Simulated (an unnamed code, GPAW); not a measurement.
# Cutoff, mesh and smearing for a 2-layer slab of Ca(100), part 2 of 3

Aim: the settings at which the work function of a 2-layer slab of Ca(100) stops moving.

GPAW 26.7.0 and the unnamed code; unnamed-code plane waves; slab in vacuum with a dipole correction, relaxation (the session's first sound run).

So far, upper work function (eV): step 2 (relaxing the atoms) 2.70.

## (3) The slab's potential

The work function is the vacuum plateau of the electrostatic potential less the Fermi level; a dipole layer lets the two faces have plateaus of their own.

This step: GPAW, PAW setups; slab in vacuum (GPAW 26.7.0).

Contents of run.py:

```python
import json
import numpy as np
from ase import Atoms
from gpaw import GPAW, PW

slab = Atoms(
    ['Ca', 'Ca'],
    positions=[
        [1.97283, 1.97283, 7.00000],
        [0.00000, 0.00000, 9.59260]],
    cell=[[3.94566, 0.0, 0.0], [0.0, 3.94566, 0.0], [0.0, 0.0, 16.79]],
    pbc=[True, True, False])

slab.calc = GPAW(mode=PW(400), xc='PBE', kpts={'size': (8, 8, 1), 'gamma': True},
                 occupations={'name': 'fermi-dirac', 'width': 0.1}, nbands='140%',
                 convergence={'density': 1e-05}, maxiter=200,
                 poissonsolver={'dipolelayer': 'xy'},
                 symmetry={'tolerance': 1e-3}, txt='slab.txt')
result = {}
energy = slab.get_potential_energy()
fermi = slab.calc.get_fermi_level()
v = slab.calc.get_electrostatic_potential().mean((0, 1)) - fermi
n = slab.calc.get_pseudo_density().mean((0, 1))
L = slab.cell[2, 2]
z = np.arange(len(v)) * L / len(v)
low, high = slab.positions[:, 2].min(), slab.positions[:, 2].max()
below, above = np.interp([low - 4.8, high + 4.8], z, v)
slopes = [np.interp(x, z, np.gradient(v, z)) for x in (low - 4.8, high + 4.8)]
eps = np.array([[slab.calc.get_eigenvalues(k, s) for k in range(len(slab.calc.get_ibz_k_points()))]
                for s in range(slab.calc.get_number_of_spins())]) - fermi
top, bottom = eps[eps < 0].max(), eps[eps > 0].min()
dipole = slab.get_dipole_moment()[2]
print(f'energy {energy:.4f} eV, Fermi level {fermi:.4f} eV, dipole {dipole:.5f} e A')
print(f'potential 4.8 A off the faces, from the Fermi level: lower {below:.4f} eV, upper {above:.4f} eV')
print(f'slope of the potential there: lower {slopes[0]:.5f}, upper {slopes[1]:.5f} eV/A')
print(f'nearest levels on the mesh: {top:.4f} and {bottom:.4f} eV')
print('magnetic moment', round(slab.get_magnetic_moment(), 3))
result.update(energy=energy, fermi=fermi, dipole=dipole, below=below, above=above, slopes=slopes, edges=[top, bottom],
              z=z.tolist(), v=v.tolist(), n=n.tolist(), positions=slab.positions.tolist(),
              forces=slab.get_forces(apply_constraint=False).tolist(), moments=slab.get_magnetic_moments().tolist())
json.dump(result, open('result.json', 'w'))
```

Command:

```sh
OMP_NUM_THREADS=1 OPENBLAS_NUM_THREADS=1 python run.py
```

Output:

```text
energy -3.1492 eV, Fermi level -0.6001 eV, dipole 0.00004 e A
potential 4.8 A off the faces, from the Fermi level: lower 2.6995 eV, upper 2.6998 eV
slope of the potential there: lower -0.00480, upper 0.00494 eV/A
nearest levels on the mesh: -0.0295 and 0.0443 eV
magnetic moment 0.0
```

This step gave:

| Quantity | Value |
| --- | --- |
| dipole along the normal | 3.66e-5 e·Å |
| levels nearest the Fermi level on the mesh | -0.02950, 0.04433 eV from the Fermi level |
| upper work function | 2.700 eV |
| lower work function | 2.700 eV |

Electrostatic potential energy of an electron (without an applied field's), less the Fermi level, planar mean against z:

```
z (Å)  electrostatic potential energy of an electron (without an applied field's), less the Fermi level, planar mean (eV)
  0.0                                                                                                                2.70
  0.5                                                                                                                2.70
  1.0                                                                                                                2.70
  1.5                                                                                                                2.70
  2.0                                                                                                                2.70
  2.5                                                                                                                2.70
  3.0                                                                                                                2.69
  3.5                                                                                                                2.67
  4.0                                                                                                                2.61
  4.5                                                                                                                2.47
  5.0                                                                                                                2.13
  5.5                                                                                                                1.35
  6.0                                                                                                              -0.341
  6.5                                                                                                               -4.59
  7.0                                                                                                               -9.75
  7.5                                                                                                               -4.35
  8.0                                                                                                              -0.228
  8.5                                                                                                              0.0698
  9.0                                                                                                               -3.19
  9.5                                                                                                               -9.44
 10.0                                                                                                               -5.87
 10.5                                                                                                              -0.836
 11.0                                                                                                                1.13
 11.5                                                                                                                2.03
 12.0                                                                                                                2.43
 12.5                                                                                                                2.60
 13.0                                                                                                                2.66
 13.5                                                                                                                2.69
 14.0                                                                                                                2.70
 14.5                                                                                                                2.70
 15.0                                                                                                                2.70
 15.5                                                                                                                2.70
 16.0                                                                                                                2.70
 16.5                                                                                                                2.70
```

The pseudo valence density, planar mean by z:

z (Å), pseudo valence density, planar mean (e/Å³) and a bar:
```
     0.00      0.000 
     0.42      0.000 
     0.84      0.000 
     1.26      0.000 
     1.89      0.000 
     2.31      0.000 
     2.73      0.000 
     3.15      0.000 
     3.57      0.001 
     3.99      0.002 
     4.41      0.004 
     4.83      0.007 
     5.46      0.018 #
     5.88      0.036 ##
     6.30      0.132 #######
     6.72      0.439 #######################
     7.14      0.567 ##############################
     7.56      0.221 ############
     7.98      0.081 ####
     8.60      0.079 ####
     9.02      0.213 ###########
     9.44      0.558 ##############################
     9.86      0.451 ########################
    10.28      0.137 #######
    10.70      0.037 ##
    11.12      0.018 #
    11.75      0.007 
    12.17      0.004 
    12.59      0.002 
    13.01      0.001 
    13.43      0.000 
    13.85      0.000 
    14.27      0.000 
    14.69      0.000 
    15.32      0.000 
    15.74      0.000 
    16.16      0.000 
    16.58      0.000
```

The potential is flat to 0.005 eV/Å where it is read, so the vacuum is wide enough. The geometry is the other program's minimum; here the largest force on a free atom is 0.0070 eV/Å.

## (4) Cutoff 200

The cutoff limits how sharply the smooth valence waves can vary, which tells mostly near the atoms.

Changes to run.py since step 3:

```diff
@@ -13,3 +13,3 @@
 
-slab.calc = GPAW(mode=PW(400), xc='PBE', kpts={'size': (8, 8, 1), 'gamma': True},
+slab.calc = GPAW(mode=PW(200), xc='PBE', kpts={'size': (8, 8, 1), 'gamma': True},
                  occupations={'name': 'fermi-dirac', 'width': 0.1}, nbands='140%',
```

Output:

```text
energy -1.9050 eV, Fermi level -0.5781 eV, dipole 0.00035 e A
potential 4.8 A off the faces, from the Fermi level: lower 2.7156 eV, upper 2.7160 eV
slope of the potential there: lower -0.00449, upper 0.00503 eV/A
nearest levels on the mesh: -0.0413 and 0.0422 eV
magnetic moment 0.0
```

The run finished. A setting was moved off its sound value on purpose, so it serves as a test and not as the result.

The fault put into the input: a cutoff under that of the base run: the energy of the cell lies 1.2 eV from the base value (ecut = 200).

Side by side:

```
                quantity  this run  sound run  difference
upper work function (eV)    2.7160     2.6998      0.0162
lower work function (eV)    2.7156     2.6995      0.0160
```

## (5) Cutoff 300

The cutoff limits how sharply the smooth valence waves can vary, which tells mostly near the atoms.

Changes to run.py since step 4:

```diff
@@ -13,3 +13,3 @@
 
-slab.calc = GPAW(mode=PW(200), xc='PBE', kpts={'size': (8, 8, 1), 'gamma': True},
+slab.calc = GPAW(mode=PW(300), xc='PBE', kpts={'size': (8, 8, 1), 'gamma': True},
                  occupations={'name': 'fermi-dirac', 'width': 0.1}, nbands='140%',
```

Output:

```text
energy -2.7852 eV, Fermi level -0.5985 eV, dipole 0.00014 e A
potential 4.8 A off the faces, from the Fermi level: lower 2.7006 eV, upper 2.7013 eV
slope of the potential there: lower -0.00471, upper 0.00506 eV/A
nearest levels on the mesh: -0.0287 and 0.0445 eV
magnetic moment 0.0
```

The run finished. A setting was moved off its sound value on purpose, so it serves as a test and not as the result.

The fault put into the input: a cutoff under that of the base run: the energy of the cell lies 0.36 eV from the base value (ecut = 300).

Side by side:

```
                quantity  this run  sound run  difference
upper work function (eV)    2.7013     2.6998     0.00149
lower work function (eV)    2.7006     2.6995     0.00105
```

## (6) Cutoff 700: ecut = 700

The cutoff limits how sharply the smooth valence waves can vary, which tells mostly near the atoms.

Changes to run.py since step 5:

```diff
@@ -13,3 +13,3 @@
 
-slab.calc = GPAW(mode=PW(300), xc='PBE', kpts={'size': (8, 8, 1), 'gamma': True},
+slab.calc = GPAW(mode=PW(700), xc='PBE', kpts={'size': (8, 8, 1), 'gamma': True},
                  occupations={'name': 'fermi-dirac', 'width': 0.1}, nbands='140%',
```

Output:

```text
energy -3.2072 eV, Fermi level -0.6003 eV, dipole -0.00000 e A
potential 4.8 A off the faces, from the Fermi level: lower 2.7002 eV, upper 2.7002 eV
slope of the potential there: lower -0.00480, upper 0.00480 eV/A
nearest levels on the mesh: -0.0297 and 0.0443 eV
magnetic moment 0.0
```

Numbers from this step:

```yaml
dipole_along_the_normal: -9.74e-7 e·Å
levels_nearest_the_fermi_level_on_the_mesh: -0.02966, 0.04432 eV from the Fermi level
```

The electrostatic potential energy of an electron (without an applied field's), less the Fermi level, planar mean by z:

```
z (Å)  electrostatic potential energy of an electron (without an applied field's), less the Fermi level, planar mean (eV)
    0                                                                                                                2.70
    1                                                                                                                2.70
    2                                                                                                                2.70
    3                                                                                                                2.69
    4                                                                                                                2.61
    5                                                                                                                2.13
    6                                                                                                              -0.335
    7                                                                                                               -9.78
    8                                                                                                              -0.218
    9                                                                                                               -3.18
   10                                                                                                               -5.86
   11                                                                                                                1.13
   12                                                                                                                2.43
   13                                                                                                                2.66
   14                                                                                                                2.70
   15                                                                                                                2.70
   16                                                                                                                2.70
```

Table of pseudo valence density, planar mean by z:

```
z (Å)  pseudo valence density, planar mean (e/Å³)
    2                                      3.8e-5
    3                                      2.7e-4
    4                                     0.00178
    5                                     0.00934
    6                                      0.0523
    7                                       0.603
    8                                      0.0783
    9                                       0.204
   10                                       0.328
   11                                      0.0216
   12                                     0.00496
   13                                      8.5e-4
   14                                      1.2e-4
   15                                      1.6e-5
```

The upper face's work function is 2.700 eV, against 2.700 eV in the first plane-wave PBE run at this geometry.

## (7) K mesh 3×3

The mesh in the plane samples the bands: a metal's Fermi level needs it dense, and band edges must lie on it.

Changes to run.py since step 6:

```diff
@@ -13,3 +13,3 @@
 
-slab.calc = GPAW(mode=PW(700), xc='PBE', kpts={'size': (8, 8, 1), 'gamma': True},
+slab.calc = GPAW(mode=PW(400), xc='PBE', kpts={'size': (3, 3, 1), 'gamma': True},
                  occupations={'name': 'fermi-dirac', 'width': 0.1}, nbands='140%',
```

Output:

```text
energy -3.0655 eV, Fermi level -0.5603 eV, dipole 0.00003 e A
potential 4.8 A off the faces, from the Fermi level: lower 2.6759 eV, upper 2.6763 eV
slope of the potential there: lower -0.00527, upper 0.00544 eV/A
nearest levels on the mesh: -0.0198 and 0.0312 eV
magnetic moment 0.0
```

The run finished with changed settings (kpts = [3, 3]); it serves as a test.

The two runs compared:

```
                quantity  this run  sound run  difference
upper work function (eV)    2.6763     2.6998     -0.0235
lower work function (eV)    2.6759     2.6995     -0.0236
```

## (8) K mesh 5×5

The mesh in the plane samples the bands: a metal's Fermi level needs it dense, and band edges must lie on it.

Changes to run.py since step 7:

```diff
@@ -13,3 +13,3 @@
 
-slab.calc = GPAW(mode=PW(400), xc='PBE', kpts={'size': (3, 3, 1), 'gamma': True},
+slab.calc = GPAW(mode=PW(400), xc='PBE', kpts={'size': (5, 5, 1), 'gamma': True},
                  occupations={'name': 'fermi-dirac', 'width': 0.1}, nbands='140%',
```

Output:

```text
energy -3.0836 eV, Fermi level -0.6160 eV, dipole 0.00004 e A
potential 4.8 A off the faces, from the Fermi level: lower 2.7104 eV, upper 2.7106 eV
slope of the potential there: lower -0.00477, upper 0.00490 eV/A
nearest levels on the mesh: -0.0459 and 0.0790 eV
magnetic moment 0.0
```

The run finished with changed settings (kpts = [5, 5]); it serves as a test.

Side by side:

```
                quantity  this run  sound run  difference
upper work function (eV)    2.7106     2.6998      0.0108
lower work function (eV)    2.7104     2.6995      0.0108
```

## (9) K mesh 12×12: kpts = [12, 12]

The mesh in the plane samples the bands: a metal's Fermi level needs it dense, and band edges must lie on it.

Changes to run.py since step 8:

```diff
@@ -13,3 +13,3 @@
 
-slab.calc = GPAW(mode=PW(400), xc='PBE', kpts={'size': (5, 5, 1), 'gamma': True},
+slab.calc = GPAW(mode=PW(400), xc='PBE', kpts={'size': (12, 12, 1), 'gamma': True},
                  occupations={'name': 'fermi-dirac', 'width': 0.1}, nbands='140%',
```

Output:

```text
energy -3.1510 eV, Fermi level -0.5981 eV, dipole 0.00003 e A
potential 4.8 A off the faces, from the Fermi level: lower 2.6981 eV, upper 2.6985 eV
slope of the potential there: lower -0.00480, upper 0.00494 eV/A
nearest levels on the mesh: -0.0027 and 0.0141 eV
magnetic moment 0.0
```

Numbers from this step:

```
dipole along the normal                    : 2.94e-5 e·Å
levels nearest the Fermi level on the mesh : -0.002665, 0.01410 eV from the Fermi level
upper work function                        : 2.698 eV
lower work function                        : 2.698 eV
```

The upper face's work function is 2.698 eV, against 2.700 eV in the first plane-wave PBE run at this geometry.

## (10) Scheme Methfessel-Paxton of order 0 (Gaussian), smearing 0.1

Smearing changes the occupations near the Fermi level, and with them the level itself. Smearing helps the SCF of a metal converge, but it blurs occupations at band edges near the Fermi level.

Changes to run.py since step 9:

```diff
@@ -13,4 +13,4 @@
 
-slab.calc = GPAW(mode=PW(400), xc='PBE', kpts={'size': (12, 12, 1), 'gamma': True},
-                 occupations={'name': 'fermi-dirac', 'width': 0.1}, nbands='140%',
+slab.calc = GPAW(mode=PW(400), xc='PBE', kpts={'size': (8, 8, 1), 'gamma': True},
+                 occupations={'name': 'methfessel-paxton', 'width': 0.1}, nbands='140%',
                  convergence={'density': 1e-05}, maxiter=200,
```

Output:

```text
energy -3.1448 eV, Fermi level -0.5790 eV, dipole 0.00004 e A
potential 4.8 A off the faces, from the Fermi level: lower 2.6701 eV, upper 2.6704 eV
slope of the potential there: lower -0.00447, upper 0.00460 eV/A
nearest levels on the mesh: -0.0392 and 0.0323 eV
magnetic moment 0.0
```

This step gave:

- dipole along the normal: 4.05e-5 e·Å
- levels nearest the Fermi level on the mesh: -0.03917, 0.03228 eV from the Fermi level
- upper work function: 2.670 eV
- lower work function: 2.670 eV

The upper face's work function is 2.670 eV, against 2.700 eV in the first plane-wave PBE run at this geometry.

## (11) The ladder

Results by setting:

```
no.                                                           run  upper work function (eV)
  1                                                            pw                     2.700
  2                                                    cutoff 700                     2.700
  3                                                  k mesh 12×12                     2.698
  4  scheme Methfessel-Paxton of order 0 (Gaussian), smearing 0.1                     2.670
```

(Continued in part 3 of 3.)

[Logs are printed without paths, hosts, clocks, repeated set-up lines and the standing remarks that a program may print on its own settings, such as how far it seeks lower states.]

[Hosts, paths, dates, database ids (printed as entryN), source tags and the programs' standing remarks are cut or masked in the printed files.]
